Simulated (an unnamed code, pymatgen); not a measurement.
## Powder indexing, worked

Radiation: Cu Kα1 X-rays, λ = 1.54056 Å. One phase. Its formula is Zn2Ni.

Simulated with pymatgen: kinematic powder X-ray diffraction, neutral independent atoms without anomalous dispersion, Lorentz-polarisation factor of an unpolarised beam without monochromator; no thermal factor. Listed are all lines between 10° and 80°, the first 12.

2θ in degrees (relative intensity): 20.005 (0.4), 32.716 (1.0), 40.654 (0.8), 43.888 (100), 44.529 (49), 49.265 (0.1), 61.356 (0.8), 61.864 (0.9), 62.807 (7.5), 64.799 (15), 74.505 (0.2), 79.371 (0.4)

**Task.** Index the lines, give the cell and say what the absences tell of the space group.

A cell with tetragonal axes accounts for every line: 1/d² = (h² + k²)/a² + l²/c². Least squares over the listed lines gives 1/a² = 0.120971 and 1/c² = 0.012711 Å⁻².

```
2θ (°)  1/d² obs  hkl  1/d² calc
20.005   0.05085  002    0.05084
32.716   0.13369  101    0.13368
40.654   0.20338  004    0.20338
43.888   0.23537  103    0.23537
44.529   0.24194  110    0.24194
49.265   0.29279  112    0.29279
61.356   0.43874  105    0.43874
61.864   0.44531  114    0.44532
62.807   0.45759  006    0.45759
64.799   0.48388  200    0.48389
74.505   0.61757  211    0.61757
79.371   0.68726  204    0.68726
```

Cell: a = 2.8751 Å, c = 8.8697 Å; volume 73.3 Å³.

All indices obey h+k+l=2n, so the lattice is body-centred (I). The space group sets no further condition on zones or rows. Absences alone leave I4, I-4, I4/m, I422, I4mm, I-4m2, I-42m and I4/mmm; intensities must choose among them.

In the model, 2 formula units of Zn2Ni fill the cell, 12.2 Å³ a site, density 8.58 g/cm³.

The structure behind the pattern is Zn2Ni in I4/mmm (no. 139):

```
site  atom    x    y       z
  4e    Zn  1/2  1/2  0.1573
  2a    Ni    0    0       0
```

The structure is made up (other elements in a known structure type) and was relaxed with DFT (PBEsol) in that symmetry; it need not be stable.

Run times and hardware (Zn2Ni), all on 4 threads of Arm Neoverse V2, shared host:

| program | run | level | atoms | k-mesh | cutoff | wall time |
| --- | --- | --- | --- | --- | --- | --- |
| pymatgen | X-ray powder pattern | – | – | – | – | 1.2 s |
| unnamed code | cell relaxation | PBEsol, spin-polarised | 3 | 11×11×11 | 420 eV | 71 s |

[Logs are printed without paths, hosts, clocks, repeated set-up lines and the standing remarks that a program may print on its own settings, such as how far it seeks lower states.]

[A formula made up here can match a known compound.]
